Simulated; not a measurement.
Entries from a set of simulations; values are calculated unless marked as measured.

A ladder of settings on generalised stacking fault on (112) of a Nb-Li solid solution (54 atoms). The cell holds 54 atoms: 30 Nb and 24 Li. Its edges and angles: a = 8.820 Å, b = 4.801 Å, c = 25.177 Å, α = 90.0°, β = 87.2°, γ = 90.0°. It derives from Nb and Li. bcc Nb (a = 3.3949 A), cell with z along [112], 3 x 1 x 3 periods; the third cell vector is tilted by 0.417 of 1/2<111> (its sense, twinning or antitwinning, isn't checked) and lengthened by 0.2 A, so the cell holds one fault; displaced by a Gaussian of 0.01 A; 24 of 54 Nb sites given to Li at random (lattice constant by Vegard's rule between Nb and Li). The structure's axis is c. The calculation used Kohn-Sham DFT, PBE, PAW (set soft_2), plane waves (and 4 further levels or steps), with cutoff 420 eV, 2×4×1 k-mesh, cold occupations, smearing width 0.15 eV, threads 4, repeats 1×1×1 in one of its runs. The free energy per atom is -2619.4855 eV/atom. The density is 4.606 g/cm³, the pressure is -10.47 GPa and the r.m.s. force component is 0.5269 eV/Å. The wall time of the 9 DFT runs is 10 min. It took 10 runs, 10 min in all on 4 threads of Intel Xeon Platinum 8375C at 2.90GHz (Ice Lake), shared host (the runs of this entry). Tightening the reference moves its forces by 0.0069 % with a cutoff of 500 eV and 0.0018 % with the preset high at the same cutoff, within the tolerance. No finished run tests a denser k-mesh on its own, so convergence there is open, and in a cell without a clear gap sampling can be the largest error. Of the other numerical variants, support functions low (0.22 %) stays within 1 % of the reference; cutoff 200 eV (20 %) and Γ point alone (116 %) lie over 1 %. Among the changes of functional, dispersion, potentials or spin set against this reference, functional LDA moves the forces most, by 97 meV/Å r.m.s. (18 %). At 54 atoms the run with support functions low takes roughly 2.2 times the time of plane waves (whose run also made extra analyses, so the like-for-like ratio is larger), in 19 SCF cycles against 9. 60 levels are partly filled, by over 2 % (on the run's k-points), as in a metal. The geometry was built by rule, was displaced at random and isn't relaxed at this level: its force components are 0.53 eV/Å r.m.s. The host structure and its lattice constant were typed by rule, without a check against the phase diagram.

[Hosts, paths, dates, database ids (printed as entryN), source tags and the programs' standing remarks are cut or masked in the printed files.]
